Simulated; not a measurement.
## Zr7NbN8 (random rock-salt alloy of NbN and ZrN): energy less the lowest against volume, fitted and tested on a withheld row

System: Zr7NbN8 (random rock-salt alloy of NbN and ZrN), 28 Zr, 32 N and 4 Nb in the cell. Rock-salt NbN, 2 x 2 x 2 conventional cells, 28 of 32 Nb sites given to Zr at random (x = 0.875), lattice by Vegard's rule (a = 4.554 A); displaced by a Gaussian of 0.02 A. From the study “Scanning the volume in random rock-salt alloy of NbN and ZrN”.

Method: Kohn-Sham DFT, PBEsol, PAW set soft_1, plane waves. With the ions carried along unrelaxed the modulus tends to lie above the relaxed one.

The atoms were relaxed once at the start and then carried along with the cell. A modulus read from these rows is that of clamped ions, which lies above the relaxed one where the sites aren't fixed by symmetry.

The table, with one value held back:

```csv
volume (Å³/atom),energy less the lowest (meV/atom)
10.976,32.7
11.33,?
11.684,0.0
12.039,12.3
12.393,39.9
12.747,80.6
13.101,132.3
```

Choose a law, fit it, and give the withheld energy less the lowest (volume = 11.33 Å³/atom).

**Law.** Energy against volume follows the Birch–Murnaghan form, which is a polynomial in the Eulerian strain: third order, a cubic in t = (V/12.039)^(−2/3) − 1. In symbols, E = c0 + c1 t + c2 t² + c3 t³, with energy less the lowest in meV/atom.

**Fit.** Least squares on 6 rows gives c0 = 12.304, c1 = -1039.24, c2 = 21182.7 and c3 = 3374.82.

```csv
volume (Å³/atom),t,computed,fit,computed − fit
10.976,0.063565,32.7,32.70,0.00
11.684,0.020154,0.0,-0.01,0.01
12.039,0,12.3,12.30,0.00
12.393,-0.019135,39.9,39.92,-0.02
12.747,-0.03738,80.6,80.57,0.03
13.101,-0.054799,132.3,132.31,-0.01
```

The slope vanishes at t = 0.02439, so the minimum lies at V = 12.039 × (1 + t)^(−3/2) = 11.61 Å³/atom. There B = V d²E/dV² = (4/9)(1 + t)² (d²E/dt²) / V = 276 GPa.

**Prediction.** At volume = 11.33 Å³/atom, t = 0.041295, so the law predicts 5.75 meV/atom. The computed value is 5.8 meV/atom, within one unit of its last digit of the prediction. The row lies between fitted rows, so this is an interpolation. The miss is of the size of the rounding of the printed values.

Wall times in the study that this comes from, which may hold more runs than are used here (single point, PBEsol, Zr7NbN8, 64 atoms, k-mesh 2×2×2, cutoff 420 eV): 7 runs, 53 to 76 s each, on 4 threads of Arm Neoverse V1, shared host.

[Logs are printed without paths, hosts, clocks, repeated set-up lines and the standing remarks that a program may print on its own settings, such as how far it seeks lower states.]

[Hosts, paths, dates, database ids (printed as entryN), source tags and the programs' standing remarks are cut or masked in the printed files.]

[Scripts of this kind were picked in part by their result: those with far moves, changed bonds, near-zero gaps or large misses at database cells are mostly left out.]
